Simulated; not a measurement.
## What other settings do to the phonons of SnO2 monolayer (2H)

Aim: a phonon run on SnO2 monolayer (2H) at the usual settings, then tests of other inputs against it.

Calculated with an electronic-structure code; DFT PBE, scalar-relativistic, plane waves, PAW.

## Step 1: Set-up

The cell holds 3 atoms: 1 Sn and 2 O. Cell: a = 3.102 Å, b = 3.102 Å, c = 28.700 Å, α = 90.0°, β = 90.0°, γ = 120.0°. Vacuum lies along c.

## Step 2: Zone-centre response

The cell comes from relaxations at this level that are not shown. The zone centre comes first: it holds the modes that light can see, as far as symmetry allows. The response to a homogeneous field gives the Born charges and the dielectric tensor, and its change with displacement the Raman tensors.

Input file input.yaml:

```yaml
crystal:
  lattice:
    - [3.1019443762, 0.0, 0.0]
    - [-1.5509721881, 2.6863626309, 0.0]
    - [0.0, 0.0, 28.7]
  atoms:
    - { symbol: Sn, position: [0.3333333333, 0.6666666667, 0.3484320557] }
    - { symbol: O, position: [0.6666666667, 0.3333333333, 0.3913020119] }
    - { symbol: O, position: [0.6666666667, 0.3333333333, 0.3055620995] }
  periodic: [true, true, false]
kpoints:
  mp_grid: { grid: [12, 12, 1] }
hamiltonian:
  xc: pbe
scf:
  occupations: { method: fixed }
output:
  eigenvalues: true
phonons:
  method: dfpt
  dielectric: true
  raman: true
```

Launch:

```
dft run input.yaml --threads 4 --pin off --max-ram 14336MiB --backend cpu --events-out ev --progress --plain --runs-dir out
```

Numbers of over 12 decimals in the logs are rounded to 6 here.

Log:

```text
Warning: phonons.dielectric: true without phonons.rigid_motions: the static dielectric tensor ε⁰ will be withheld (ε∞, Z* and the rows of modes are given); for a crystal or a slab, whose only rigid motions are the translations, set phonons.rigid_motions: translations
Warning: crystal.symmetry: narrowed to the stabiliser of the run's FFT grids — unitary ops 12 → 6. A phonons.method: dfpt run fills in the rows of the dynamical matrix that it does not solve by its symmetry operations, which is exact only for operations that map its FFT grids onto themselves: filled in by any other, the frequencies could depend on the order in which like atoms are typed, or, by more than the grids' own error, on where the crystal sits among the grids' points. Excluded: 6 operations. The run can therefore solve more perturbations, solve them on more k-points, or both, and cost more. [rest of the remark cut]
Engine: dft, aarch64-unknown-linux-gnu
Pseudopotentials: kind: paw
Pseudopotential: Sn, paw, valence charge 14, recommended cutoff 420 eV (normal), Sn.paw
Pseudopotential: O, paw, valence charge 6, recommended cutoff 420 eV (normal), O.paw
Functional definition: PBE
  parameter kappa = 0.804
  parameter beta = 0.066725
  exchange = pbe_x(kappa = kappa, mu = beta*pi^2/3)
  correlation = pbe_c(beta = beta)
Crystal: 3 atoms, lattice volume = 239.156 Å³
Basis set: ecut = 420 eV, 4631 PW (Γ), exchange–correlation on 48×48×384 points (8 copies of the dense FFT grid, shifted against one another)
Bands: 17, of which v1, the nominal top of the filled ones, is band 13 counted from 1 (12 counted from 0)
Symmetry: 12 space group operations
k-points: 43 of 144 (irreducible under 2 space group operations, time reversal used)
Non-local potential: Sn, projectors of the file, l = 0: 2, l = 1: 2, l = 2: 2, l = 3: 2
Non-local potential: O, projectors of the file, l = 0: 2, l = 1: 2, l = 2: 1
PAW form: soft (Blöchl's): semilocal exchange-correlation on the pseudo side does not see the compensation charge
PAW one-centre angular grid: Sn, 590 points (default); XC on 64 Gauss nodes
PAW one-centre angular grid: O, 110 points (default); XC on 64 Gauss nodes
Initial density: superposition of atomic densities (neutral atoms: chi_scale 0, normalization atom), corrected by the library's trained network
Initial wavefunctions: pseudopotential atomic-orbital guess
Functional: x = pbe(κ = 0.804, μ = 0.219515), c = pbe(β = 0.066725)
SCF iter   1: F=—  HF=-7157.063063 eV  |F-HF|=—  |Δ(HF+E_count)|=         —  Δρ=2.41e-3  dr2=1.04e-2  ethr=1.77e-3  ⟨swp⟩=7.7  Hψ=4711  notcnv=0  defer=83
preconditioner: auto → none  [insulator: Δε(μ)=0.635 eV  Ē_g=18.644 eV  n_scr=16 (ndim 8)  ℏωp=12.2 eV  f_vac=0.812  ε∞_Penn≈1.4]
SCF iter   2: F=—  HF=-7157.060962 eV  |F-HF|=—  |Δ(HF+E_count)|=   2.10e-3  Δρ=1.37e-3  dr2=2.52e-3  ethr=3.99e-5  ⟨swp⟩=3.9  Hψ=2329  notcnv=0  defer=86
SCF iter   3: F=—  HF=-7157.060504 eV  |F-HF|=—  |Δ(HF+E_count)|=   4.57e-4  Δρ=6.13e-4  dr2=6.54e-4  ethr=9.70e-6  ⟨swp⟩=3.8  Hψ=1612  notcnv=0  defer=86
SCF iter   4: F=—  HF=-7157.060436 eV  |F-HF|=—  |Δ(HF+E_count)|=   6.87e-5  Δρ=2.39e-4  dr2=8.62e-5  ethr=2.51e-6  ⟨swp⟩=3.0  Hψ=1394  notcnv=0  defer=86
SCF iter   5: F=—  HF=-7157.060432 eV  |F-HF|=—  |Δ(HF+E_count)|=   3.14e-6  Δρ=6.37e-5  dr2=6.61e-6  ethr=3.31e-7  ⟨swp⟩=3.5  Hψ=1503  notcnv=0  defer=86
SCF iter   6: F=—  HF=-7157.060437 eV  |F-HF|=—  |Δ(HF+E_count)|=   4.81e-6  Δρ=1.44e-5  dr2=3.04e-7  ethr=2.54e-8  ⟨swp⟩=3.2  Hψ=1705  notcnv=0  defer=86
SCF iter   7: F=—  HF=-7157.060494 eV  |F-HF|=—  |Δ(HF+E_count)|=   5.65e-5  Δρ=4.40e-6  dr2=3.02e-8  ethr=1.17e-9  ⟨swp⟩=3.1  Hψ=1660  notcnv=0  defer=86
SCF iter   8: F=—  HF=-7157.060494 eV  |F-HF|=—  |Δ(HF+E_count)|=   1.52e-7  Δρ=8.93e-7  dr2=1.22e-9  ethr=1.16e-10  ⟨swp⟩=3.1  Hψ=1692  notcnv=0  defer=86
SCF iter   9: F=-7157.060494 eV  HF=-7157.060494 eV  |F-HF|=6.37e-11  |Δ(HF+E_count)|=  4.11e-10  Δρ=1.02e-7  dr2=1.97e-11  ethr=1.00e-12  ⟨swp⟩=22.7  Hψ=9721  notcnv=0
SCF 1 converged in 9 iterations: F = -7157.060494 eV  dr2 = 1.97e-11
  greatest PAW one-centre occupation: 0.994 electrons in one spin orbital (limit 2), on the Sn atom at site 0 (counted from 0), in its partial waves of l = 2
DFPT response loops at Γ: preconditioner auto → none (the input reference at scf.mixing.eps_inf says where Resta's filter doesn't serve); β = 0.50; Broyden in place of MSR1
── the response to a field inside a basis, on 16×16×2 k-points: an SCF that follows is theirs, and a resumed run solves both again ──
Bands: 14, of which v1, the nominal top of the filled ones, is band 13 counted from 1 (12 counted from 0)
k-points: 136
Initial density: handed on by an earlier stage of this run
Initial wavefunctions: pseudopotential atomic-orbital guess (no wavefunctions were taken with the density)
Eigensolver: Dense (136 Hₖ)
SCF iter   1: F=—  HF=-7157.060585 eV  |F-HF|=—  |Δ(HF+E_count)|=         —  Δρ=1.92e-4  dr2=1.64e-5  ethr=1.00e-1
preconditioner: auto → none  [insulator: Δε(μ)=0.691 eV  Ē_g=15.023 eV  n_scr=16 (ndim 8)  ℏωp=12.2 eV  f_vac=0.810  ε∞_Penn≈1.7]
SCF iter   2: F=—  HF=-7157.060590 eV  |F-HF|=—  |Δ(HF+E_count)|=   5.31e-6  Δρ=8.46e-5  dr2=6.13e-6  ethr=6.31e-8
SCF iter   3: F=—  HF=-7157.060592 eV  |F-HF|=—  |Δ(HF+E_count)|=   2.16e-6  Δρ=4.70e-5  dr2=2.23e-6  ethr=2.36e-8
SCF iter   4: F=—  HF=-7157.060592 eV  |F-HF|=—  |Δ(HF+E_count)|=   9.41e-8  Δρ=5.97e-6  dr2=3.69e-8  ethr=8.57e-9
SCF iter   5: F=—  HF=-7157.060592 eV  |F-HF|=—  |Δ(HF+E_count)|=   1.43e-8  Δρ=1.71e-6  dr2=2.23e-9  ethr=1.42e-10
SCF iter   6: F=-7157.060592 eV  HF=-7157.060592 eV  |F-HF|=1.27e-11  |Δ(HF+E_count)|=   1.60e-9  Δρ=1.24e-7  dr2=2.47e-11  ethr=8.59e-12
SCF 1 converged in 6 iterations: F = -7157.060592 eV  dr2 = 2.47e-11
DFPT response loops at Γ: mixed as the last ones told, above
DFPT response loops at Γ: mixed as the last ones told, above
SCF converged after 9 iterations
Free energy (F): -7157.060494 eV
Harris-Foulkes:  -7157.060494 eV  (|F-HF|=6.37e-11)
Internal energy: -7157.060494 eV  (E = F + TS)
E sigma→0 (E₀):  -7157.060494 eV
Fermi energy:    -8.450405 eV
--- Per-component energies (eV) ---
  E_band       = -525.967201
  E_kinetic    = 535.434208
  E_local      = -45915.353037  (includes V_loc(G=0)·N_el)
  E_nonlocal   = 66.036340
  E_hartree    = 22753.952000
  E_xc         = -527.015343
  E_vxc        = -281.025209  (∫ρ·V_xc dr)
  E_paw        = -4460.100892  (= ΣΔE_a)
  E_vpaw       = -438.967907  (= ΣTr[D̂ρ^β])
  E_aug_tail   = 0.004663  (compensation charges beyond the density's cutoff)
  E_ewald      = 20389.981567
  E_smearing   = -0.000000  (= −TS)
  E_closure    = 0.000000  (closes the sum)
  Σ components = -7157.060494   (vs F -7157.060494, Δ=0.00e0)
--- Band table (eV; the first three rows and the last of 43) ---
  k-point 0: bands = [... 9 lower, -9.8227, -9.2633, -9.2633, -9.1250, -7.7997, -2.7628, -0.3456, -0.1091]
  k-point 1: bands = [... 9 lower, -9.9161, -9.5296, -9.2754, -9.0819, -7.3833, -2.4279, -0.2230, 0.0343]
  k-point 2: bands = [... 9 lower, -10.1649, -10.1559, -9.3080, -8.9735, -6.6191, -1.6033, -0.1670, 0.2774]
  k-point 42: bands = [... 9 lower, -11.6822, -11.5111, -10.0012, -8.5206, -4.4237, -3.0700, 1.0060, 1.4273]
--- Phonons (Γ-DFPT): 6 representative perturbations + reference, on 43 of 144 k-points (Σ response iterations 27) ---
  ASR residual: 1.982e-4 → 0.000e0 eV/Å²; symmetrization residual: 1.484e-5 eV/Å²
  The last average, over the group as it would stand without the narrowing to the FFT grids, took up to 4.213e-7 eV/Å² of the zone centre's force constants
  ASR residual per site (eV/Å²): 6.93e-5 1.98e-4 1.86e-4
  Γ frequencies (cm⁻¹): -74.79 -74.79 0.00 0.00 0.00 323.57 323.57 512.87 618.95
  ε∞ (high-frequency dielectric tensor):
        1.830296     0.000000    -0.000000
        0.000000     1.830296    -0.000000
       -0.000000    -0.000000     1.120242
  α∞ (the layer's polarisability for a field applied outside it; Å, Gaussian; ε∞ is over the cell's 28.700 Å):
        1.896292     0.000000    -0.000000
        0.000000     1.896292    -0.000000
       -0.000000    -0.000000     0.274616
  ε⁰ (static dielectric tensor): not given — the deck does not say what the cell's rigid motions are, and on a molecule in a box or a wire the rigid rotations would enter the sum over the modes at Γ. For a crystal or a slab, whose only rigid motions are the translations, set phonons.rigid_motions: translations.
  Born effective charges Z* (e; rows j = field, columns β = displacement):
    site 0:
         4.17340   -0.00000   -0.00000
         0.00000    4.17340   -0.00000
        -0.00000   -0.00000    0.55048
    site 1:
        -2.08670    0.00000    0.00000
        -0.00000   -2.08670    0.00000
         0.00000    0.00000   -0.27524
    site 2:
        -2.08670    0.00000    0.00000
        -0.00000   -2.08670    0.00000
         0.00000    0.00000   -0.27524
  Z* charge neutrality: 2.908e-3 e pre-enforcement
  solved inside a basis spanned on kpoints, on 16×16×2 k-points transformed towards the longest dipole: ε∞ is read to err by 4.5e-3, Z* by 1.9e-2 e (field_mesh: kpoints solves on kpoints); Z* is corrected for what the basis lacks
  Raman tensors (in the event stream and the table raman_tensors.tsv): an entry may err by 1.5e-2 Å², one of the second-order susceptibility by 3.7e-3 pm/V (basis, points and sum rule); their sum over the sites missed zero by 1.034e-4 Å² ahead of its enforcement
  optical modes at Γ without the LO–TO term, one row a degenerate level:
      ω (cm⁻¹)  modes    IR ((D/Å)²/amu)  static Raman (Å⁴/amu)  depolarisation
        -74.79      2             0.0000                 0.0015           0.750
        323.57      2            31.8859                61.0799           0.750
        512.87      1             0.2774                 0.0000               —
        618.95      1             0.0000               162.6435           0.103
```

The job ended after 5.7 min (4 threads of Arm Neoverse V1, shared host; peak memory 2.2 GiB; 22 min of CPU time).

In the SCF lines HF is the Harris–Foulkes energy and dr2 the Hartree energy of the density residual, in eV; the loop may stop once dr2 is under the threshold and the program's other checks hold. Hψ counts applications of the Hamiltonian.

Numbers from this step:

| Property | Result |
| --- | --- |
| gap on the k-mesh | 0.6507 eV |
| sum-rule residual before enforcement | 1.98e-4 eV/Å² |
| miss of the charge sum rule | 0.002908 e |
| estimated error of the dielectric tensor | 0.004534 |
| estimated error of the Born charges | 0.01938 e |
| point group | -6m2 |
| area per atom | 2.778 Å² |
| highest optical mode at the zone centre (no LO-TO term) | 619.0 cm⁻¹ |
| lowest optical zone-centre mode | -74.79 cm⁻¹ |
| largest Born charge (third of the trace) | 2.966 e |

Without the LO-TO term. Patterns of degenerate modes are one choice out of their space. Modes at Γ, with each element's share of the kinetic energy (negative means imaginary):

| mode | frequency (cm⁻¹) | symmetry | Sn % | O % |
| --- | --- | --- | --- | --- |
| 1 | -74.8 | E'' | 0 | 100 |
| 2 | -74.8 | E'' | 0 | 100 |
| 3 | 0.0 | acoustic | 79 | 21 |
| 4 | 0.0 | acoustic | 79 | 21 |
| 5 | 0.0 | acoustic | 79 | 21 |
| 6 | 323.6 | E' | 21 | 79 |
| 7 | 323.6 | E' | 21 | 79 |
| 8 | 512.9 | A2'' | 21 | 79 |
| 9 | 619.0 | A1' | 0 | 100 |

Displacements in mode 2 (-74.8 cm⁻¹), the largest set to 1:
```
Sn1  0.00  0.00  0.00
O2  -0.04  1.00  0.00
O3   0.04 -1.00  0.00
```

Displacements in mode 6 (323.6 cm⁻¹), the largest set to 1:
```
Sn1  0.00 -0.27  0.00
O2   0.00  1.00  0.00
O3   0.00  1.00  0.00
```

Before it was imposed, the acoustic sum rule was missed by 2.0e-4 eV/Å² and the charge sum rule by 0.0029 e. Small misses are needed for a sound result but don't prove that mesh and cutoff are converged. The lowest optical mode is imaginary, 74.8i cm⁻¹, so the energy falls along it.

## Step 3: Phonons on a q mesh

Stability and thermal properties need the whole zone. Linear response on a 6×6×1 q mesh gives force constants as far as a supercell of that size would, and the tensors from the zone-centre run are typed in so that the long-range dipole term is interpolated apart.

input.yaml, the sections that differ from step 2:

```yaml
phonons:
  method: dfpt
  qmesh: [6, 6, 1]
  temperatures: { t_max: 1000, t_step: 50 }
  qpath:
    path:
      - [0.0, 0.0, 0.0]
      - [0.5, 0.0, 0.0]
      - [0.33333333, 0.33333333, 0.0]
      - [0.0, 0.0, 0.0]
    npoints: 10
  isolated: true
  non_analytic_term:
    high_frequency_dielectric_tensor: [[1.8303, 0.0, 0.0], [0.0, 1.8303, 0.0], [0.0, 0.0, 1.1202]]
    born_effective_charges:
      - { species: Sn, tensor: [[4.1734, 0.0, 0.0], [0.0, 4.1734, 0.0], [0.0, 0.0, 0.5505]] }
      - { species: O, tensor: [[-2.0867, 0.0, 0.0], [0.0, -2.0867, 0.0], [0.0, 0.0, -0.2752]] }
      - { species: O, tensor: [[-2.0867, 0.0, 0.0], [0.0, -2.0867, 0.0], [0.0, 0.0, -0.2752]] }
    source: "zone-centre run at this cell"
# crystal, kpoints, hamiltonian, scf, output: as in step 2
```

Log:

```text
Warning: phonons: the dynamical matrix that this run interpolates holds no multipole term above the dipole-dipole one, and a site of this crystal is no centre of inversion, so its interpolated transverse optical and acoustic branches and sound speeds can stay off near Gamma, and the density of states and the thermodynamics with them. What a run solves at a wave vector of phonons.qpoints, Gamma apart, where the deck admits one, is free of this, and under fd what a larger phonons.supercell samples
[...]
Crystal: 3 atoms, lattice volume = 239.156 Å³
Basis set: ecut = 420 eV, 4631 PW (Γ), exchange–correlation on 48×48×384 points (8 copies of the dense FFT grid, shifted against one another)
Bands: 17, of which v1, the nominal top of the filled ones, is band 13 counted from 1 (12 counted from 0)
Symmetry: 12 space group operations
k-points: 19 of 144 (irreducible under 6 space group operations, time reversal used)
[...]
SCF iter   1: F=—  HF=-7157.063320 eV  |F-HF|=—  |Δ(HF+E_count)|=         —  Δρ=2.42e-3  dr2=1.04e-2  ethr=1.77e-3  ⟨swp⟩=7.6  Hψ=2064  notcnv=0  defer=37
[...]
SCF iter  10: F=-7157.060494 eV  HF=-7157.060494 eV  |F-HF|=1.82e-11  |Δ(HF+E_count)|=  3.18e-11  Δρ=1.44e-8  dr2=3.27e-13  ethr=1.00e-12  ⟨swp⟩=22.5  Hψ=3482  notcnv=0
SCF 1 converged in 10 iterations: F = -7157.060494 eV  dr2 = 3.27e-13
[...]
NSCF: frozen V_eff on 19 k-points
[...]
DFPT response loops at q = (0, 0, 0) (fractional): preconditioner auto → none (the input reference at scf.mixing.eps_inf says where Resta's filter doesn't serve); β = 0.50; Broyden in place of MSR1
[...]
SCF converged after 10 iterations
Free energy (F): -7157.060494 eV
[...]
Internal energy: -7157.060494 eV  (E = F + TS)
E sigma→0 (E₀):  -7157.060494 eV
Fermi energy:    -8.450400 eV
[...]
--- Band table (eV; the first three rows and the last of 19) ---
  k-point 0: bands = [... 9 lower, -9.8227, -9.2633, -9.2633, -9.1250, -7.7997, -2.7628, -0.3454, -0.1089]
  k-point 1: bands = [... 9 lower, -9.9161, -9.5296, -9.2754, -9.0819, -7.3833, -2.4278, -0.2229, 0.0345]
  k-point 2: bands = [... 9 lower, -10.1649, -10.1559, -9.3080, -8.9735, -6.6191, -1.6033, -0.1670, 0.2775]
  k-point 18: bands = [... 9 lower, -11.6904, -11.4618, -10.3736, -8.4504, -3.8004, -3.6228, 1.2359, 1.9027]
--- Phonons (Γ-DFPT): 6 representative perturbations + reference (Σ response iterations 26) ---
  ASR residual: 3.437e-5 → 0.000e0 eV/Å²; symmetrization residual: 3.582e-6 eV/Å²
[...]
ASR residual per site (eV/Å²): 3.44e-5 1.16e-5 2.36e-5
  Γ frequencies (cm⁻¹): -74.79 -74.79 0.00 0.00 0.00 323.57 323.57 512.87 618.95
--- Phonons (arbitrary-q DFPT): 7 irreducible q on the 6×6×1 mesh ---
  q = [0.0000, 0.0000, 0.0000] (star 1, of the zone-centre solve; hermiticity 2.94e-7, symmetrization 3.80e-12, taken by the last average 1.86e-8): -74.79 -74.79 -0.00 0.00 0.00 323.57 323.57 512.87 618.95
  q = [0.0000, 0.1667, 0.0000] (star 6, 9 solved perturbations on 78 of 144 k-point pairs; hermiticity 3.34e-7, symmetrization 2.31e-11, taken by the last average 1.05e-7): 3.25 73.20 79.53 142.67 200.51 331.27 475.95 478.31 617.86
[...]
q = [0.1667, 0.1667, 0.0000] (star 6, 6 solved perturbations in 666 linear systems a pass and spin channel, the states on 144 of 144 k-point pairs; hermiticity 4.79e-7, symmetrization 7.80e-11, taken by the last average 6.31e-8): 22.13 139.05 174.47 217.85 289.72 352.09 442.58 470.61 616.39
[...]
sum rule: each row above includes the acoustic sum rule's correction from the zone centre's row sums; it moved no ω² by more than (0.63 cm⁻¹)²
  mesh force constants: q→R imaginary residual 4.39e-19; ASR residual 3.437e-5 → 0.000e0 eV/Å²; symmetrization residual 3.197e-14 eV/Å²
  interpolated dispersion: 31 rows × 9 modes
  density of states and harmonic sums: on the 24×24×1 q-mesh, interpolated from the force constants of a 6×6×1 supercell (with the dipole–dipole term of supplied tensors)
  largest difference from the sums on the solved wave vectors: F 2.93e-2 eV, S 3.24e-5 and C_V 3.53e-6 eV/K
  zero-point energy: 0.170725 eV/cell   skipped modes (ω ≤ 0): 17, of them read as no rigid motion or as one in doubt: 14 (1.701e-1 modes/cell left out, lowest -74.79 cm⁻¹)   left out of the sums: 1.95e-2 of the cell's modes: C_V's classical limit lies that fraction below 3 k_B per atom; for a crystal, a wire or a layer, F and S can be off by more, and a phonons.interpolated_qmesh denser along its periods is the remedy for the sampling
```

It took 8.4 min on 4 threads; peak memory 1.7 GiB; 33 min of CPU time.

Numbers from this step:

- sum-rule residual before enforcement: 3.44e-5 eV/Å²
- lowest frequency on the path: -74.79 cm⁻¹
- highest frequency on the path or at a solved wavevector: 619 cm⁻¹
- lowest mode on the q mesh (acoustic modes at Γ apart): -74.79 cm⁻¹

Frequencies (cm⁻¹) solved at each irreducible wavevector; negative means imaginary. Frequencies by wavevector, by row:

| q in reciprocal lattice units | star | mode 1 | mode 2 | mode 3 | mode 4 | mode 5 | mode 6 | mode 7 | mode 8 | mode 9 |
| --- | --- | --- | --- | --- | --- | --- | --- | --- | --- | --- |
| 0 0 0 | 1 | -74.8 | -74.8 | 0 | 0 | 0 | 323.6 | 323.6 | 512.9 | 619 |
| 0 0.1667 0 | 6 | 3.2 | 73.2 | 79.5 | 142.7 | 200.5 | 331.3 | 475.9 | 478.3 | 617.9 |
| 0 0.3333 0 | 6 | 35.4 | 131.2 | 157.5 | 255.5 | 322.6 | 343.8 | 430.3 | 468.1 | 616 |
| 0 -0.5 0 | 3 | 51.5 | 148.6 | 183.1 | 303.6 | 349 | 364.8 | 401.6 | 454.8 | 614.7 |
| 0.1667 0.1667 0 | 6 | 22.1 | 139.1 | 174.5 | 217.8 | 289.7 | 352.1 | 442.6 | 470.6 | 616.4 |
| 0.1667 0.3333 0 | 12 | 47.8 | 180.5 | 238.9 | 276.8 | 344.8 | 376.3 | 405.5 | 450.3 | 614.5 |
| 0.3333 0.3333 0 | 2 | 55.1 | 228.3 | 263.5 | 316.6 | 322.8 | 392.4 | 416.2 | 422.8 | 613.6 |

Symmetry leaves 7 wavevectors to solve. The lowest mode among them, the acoustic zeros apart, lies at Γ and is imaginary, 74.8i cm⁻¹, so the energy falls along it.

## Step 4: Test: a path without a q mesh

The change under test: a path without a q mesh. Against the base run the input also has no typed dielectric and Born tensors and a cap on SCF iterations.

input.yaml, the sections that differ from step 3:

```yaml
scf:
  occupations: { method: fixed }
  max_iter: 60
phonons:
  method: dfpt
  qpath: { path: [[0, 0, 0], [0.5, 0, 0]], npoints: 10 }
# crystal, kpoints, hamiltonian, output: as in step 3
```

Log:

```text
Error: invalid value for `phonons.qpath`: set with method: dfpt but no qmesh — the dispersion is interpolated from the force constants that qmesh's solves give; without qmesh the run has at most the zone centre's force constants, and it interpolates nothing from them; set qmesh ([4, 4, 4], say), the mesh of wave vectors that is solved, alongside qpath
```

Elapsed: 0.03 s, on 4 threads; peak memory 0.033 GiB.

The input was rejected at the start.

The program's message: “Error: invalid value for `phonons.qpath`: set with method: dfpt but no qmesh — the dispersion is interpolated from the force constants that qmesh's solves give; without qmesh the run has at most the z …”

The fault put into the input: a path without a q mesh.

[end of part 1 of 2]

[Logs are printed without paths, hosts, clocks, repeated set-up lines and the standing remarks that a program may print on its own settings, such as how far it seeks lower states.]

[Hosts, paths, dates, database ids (printed as entryN), source tags and the programs' standing remarks are cut or masked in the printed files.]
